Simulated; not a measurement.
# GaSb (model cell, started as rocksalt type): phonons and vibrational spectra, part 2 of 2

Aim: the phonons of GaSb (model cell, started as rocksalt type) at a cell relaxed beforehand at this level. After the zone centre comes a 4×4×4 q mesh on a 12×12×12 k mesh.

DFT LDA, scalar-relativistic, plane waves, PAW; PAW set soft_1.

So far. Step 2 (Modes at Γ): Before it was imposed, the acoustic sum rule was missed by 4.8e-5 eV/Å². Small misses are needed for a sound result but don't prove that mesh and cutoff are converged. The lowest optical mode is real, 121 cm⁻¹.

The structure was built from a prototype and need not be the compound's stable phase.

### 3. The dispersion (continued)

Tetrahedra on a 20×20×20 mesh, mean over bins of 2 cm-1. Interpolated from a 4×4×4 q mesh. The phonon density of states by wavenumber; read off at these points:

wavenumber (cm⁻¹), phonon density of states (1/cm⁻¹/cell) and a bar:
```
    -11.0      0.000 
     -5.0      0.000 
      1.0      0.001 
      5.0      0.002 
     11.0      0.004 #
     17.0      0.009 ##
     23.0      0.018 ####
     29.0      0.021 #####
     35.0      0.025 ######
     39.0      0.029 ######
     45.0      0.036 ########
     51.0      0.050 ###########
     57.0      0.048 ###########
     63.0      0.055 ############
     69.0      0.047 ###########
     73.0      0.037 ########
     79.0      0.021 #####
     85.0      0.043 ##########
     91.0      0.047 ###########
     97.0      0.029 #######
    103.0      0.017 ####
    107.0      0.022 #####
    113.0      0.041 #########
    119.0      0.073 ################
    125.0      0.096 #####################
    131.0      0.134 ##############################
    137.0      0.085 ###################
    141.0      0.055 ############
    147.0      0.033 #######
    153.0      0.000
```

Phonopy on the run's constants, 17x17x17 mesh, Gaussian sigma 2.0 cm-1. Interpolated from a 4×4×4 q mesh. The partial phonon density of states by wavenumber; read off at these points; values in 1/cm⁻¹/cell:

```tsv
wavenumber (cm⁻¹)	Ga	Sb
-20.0	0	0
-15.0	1.7e-5	2.3e-5
-10.0	2.1e-4	2.9e-4
-5.0	3.1e-4	5.2e-4
0.0	1.3e-4	2.4e-4
5.0	3.1e-4	5.3e-4
10.0	0.00201	0.00309
15.0	0.00258	0.00458
20.0	0.00422	0.00699
25.0	0.00768	0.0131
30.0	0.00699	0.0129
35.0	0.00862	0.0166
40.0	0.00933	0.0196
45.0	0.0126	0.0241
50.0	0.0168	0.0321
51.3	0.0172	0.0324
55.0	0.0146	0.0325
60.0	0.0125	0.0383
63.1	0.0119	0.0430
65.0	0.0106	0.0411
70.0	0.00901	0.0323
75.0	0.00854	0.0299
80.0	0.00633	0.0197
85.0	0.0105	0.0293
90.0	0.00945	0.0340
91.3	0.00908	0.0348
95.0	0.00634	0.0251
100.0	0.00787	0.0153
105.0	0.0164	0.00498
110.0	0.0240	0.00583
115.0	0.0415	0.0118
120.0	0.0606	0.0161
125.0	0.0713	0.0168
130.0	0.0807	0.0280
131.3	0.0852	0.0323
135.0	0.0710	0.0318
140.0	0.0362	0.0225
145.0	0.0191	0.0157
150.0	0.0135	0.0132
155.0	8.6e-4	9.0e-4
160.0	0	0
```

Second derivatives of the energy by pair, one row for each kind of neighbour of each atom listed. Each entry sums the pair over the periodic images of the supercell that the q mesh stands for, and in a polar crystal it holds the long-range dipole part too. Force constants by pair, by row:

```tsv
atom	neighbour	distance (Å)	third of the trace (eV/Å²)	along the pair's line (eV/Å²)
Ga1	itself	0	3.296	–
Ga1	Sb	2.823	-0.3129	-1.328
Ga1	Ga	3.992	-0.0689	-0.1959
Ga1	Sb	4.889	0.0264	0.0648
Ga1	Ga	5.646	-0.0792	-0.2874
Ga1	Sb	6.312	-0.0181	-0.019
Ga1	Ga	6.915	-0.0048	-0.0113
Sb2	itself	0	3.608	–
Sb2	Ga	2.823	-0.3129	-1.328
Sb2	Sb	3.992	-0.2063	-0.6064
Sb2	Ga	4.889	0.0264	0.0648
Sb2	Sb	5.646	0.05	0.1473
Sb2	Ga	6.312	-0.0181	-0.019
Sb2	Sb	6.915	0.0079	0.012
```

Symmetry leaves 8 wavevectors to solve. The lowest mode among them, the acoustic zeros apart, lies at q = (0, -0.5, -0.5) and is real, 13.8 cm⁻¹. Between them the interpolated path dips to 10i cm⁻¹.

### 4. Another isotope, element Ga, natural mass 69.723 amu

An isotope changes the mass and not the force constants, so no new electronic calculation is needed; the shifts show which modes move this element.

The same force constants with the mass of Ga changed from 69.723 to 70.925 u (phonopy, no LO-TO term). Both lists are sorted by frequency; levels can cross, so a row need not hold one and the same mode. Modes under 3 cm⁻¹ are left out. Isotope shifts, by row:

```tsv
q	rank	natural mass (cm⁻¹)	changed mass (cm⁻¹)
0 0 0	4	121.5	120.8
0 0 0	5	121.5	120.8
0 0 0	6	121.5	120.8
0 0 0.25	1	41.55	41.52
0 0 0.25	2	41.55	41.52
0 0 0.25	3	82.37	82.24
0 0 0.25	4	99.86	99.09
0 0 0.25	5	99.86	99.09
0 0 0.25	6	115.6	114.8
0 0 -0.5	1	77.4	77.4
0 0 -0.5	2	77.4	77.4
0 0 -0.5	3	109.7	109.7
0 0 -0.5	4	113.7	112.7
0 0 -0.5	5	113.7	112.7
0 0 -0.5	6	138.9	137.7
0 0.25 0.25	1	18.05	17.99
0 0.25 0.25	2	18.05	17.99
0 0.25 0.25	3	82.89	82.88
0 0.25 0.25	4	125.1	124.1
0 0.25 0.25	5	131.7	131
0 0.25 0.25	6	131.7	131
```

A mode of this element alone would shift by -0.85 %. The highest zone-centre frequency without the field goes from 121.5 to 120.8 cm⁻¹ (-0.5 %). The product of the frequency ratios over all optical modes at Γ is 0.984; the product rule, (m/m′)^(3k/2) (M′/M)^(3/2) with k = 1 such atoms and M the mass of the cell, gives 0.984.

### 5. Another isotope, element Sb, natural mass 121.76 amu

The same for Sb, from 121.76 to 122.90 u.

The same force constants with the mass of Sb changed from 121.760 to 122.904 u (phonopy, no LO-TO term). Both lists are sorted by frequency; levels can cross, so a row need not hold one and the same mode. Modes under 3 cm⁻¹ are left out. Isotope shifts, by row:

```tsv
q	rank	natural mass (cm⁻¹)	changed mass (cm⁻¹)
0 0 0	4	121.5	121.3
0 0 0	5	121.5	121.3
0 0 0	6	121.5	121.3
0 0 0.25	1	41.55	41.38
0 0 0.25	2	41.55	41.38
0 0 0.25	3	82.37	82.06
0 0 0.25	4	99.86	99.81
0 0 0.25	5	99.86	99.81
0 0 0.25	6	115.6	115.5
0 0 -0.5	1	77.4	77.04
0 0 -0.5	2	77.4	77.04
0 0 -0.5	3	109.7	109.2
0 0 -0.5	4	113.7	113.7
0 0 -0.5	5	113.7	113.7
0 0 -0.5	6	138.9	138.9
0 0.25 0.25	1	18.05	18
0 0.25 0.25	2	18.05	18
0 0.25 0.25	3	82.89	82.5
0 0.25 0.25	4	125.1	125.1
0 0.25 0.25	5	131.7	131.4
0 0.25 0.25	6	131.7	131.4
```

A mode of this element alone would shift by -0.47 %. The highest zone-centre frequency without the field goes from 121.5 to 121.3 cm⁻¹ (-0.2 %). The product of the frequency ratios over all optical modes at Γ is 0.995; the product rule, (m/m′)^(3k/2) (M′/M)^(3/2) with k = 1 such atoms and M the mass of the cell, gives 0.995.

### 6. What came out

| Quantity | Value |
| --- | --- |
| space group (within 0.01 Å) | Fm-3m |
| volume per atom | 22.5 Å³ |
| electronic character | no gap on this mesh |
| highest optical mode at the zone centre (no LO-TO term) | 121 cm⁻¹ |
| lowest optical zone-centre mode | 121 cm⁻¹ |
| lowest mode on the q mesh (acoustic modes at Γ apart) | 13.8 cm⁻¹ |
| highest frequency on the path or at a solved wavevector | 152 cm⁻¹ |
| imaginary modes on the 4×4×4 q mesh | none |

In words: No mode is imaginary at the 8 irreducible wavevectors solved, but between them the interpolated path dips to 10.4i cm⁻¹, so stability is not settled. The optical modes at Γ form one degenerate level at 121 cm⁻¹. With no gap, or one that is small against the smearing, the frequencies hang on the k mesh and the smearing, most of all near Kohn anomalies. Spin-orbit coupling is left out, which can matter for the heavy elements here. The PAW files were made for PBE and serve the other functionals too. The starting cell was built on a prototype and not taken from a measurement, so the phase need not exist. These are harmonic frequencies at zero temperature: anharmonic shifts, linewidths and thermal expansion are left out.

Run time: 3.4 min on 4 threads of Intel Xeon Platinum 8375C at 2.90GHz (Ice Lake), shared host (DFPT phonons, LDA, GaSb, 2 atoms, k-mesh 12×12×12, cutoff 420 eV, q-mesh 4×4×4).

[Logs are printed without paths, hosts, clocks, repeated set-up lines and the standing remarks that a program may print on its own settings, such as how far it seeks lower states.]

[Hosts, paths, dates, database ids (printed as entryN), source tags and the programs' standing remarks are cut or masked in the printed files.]
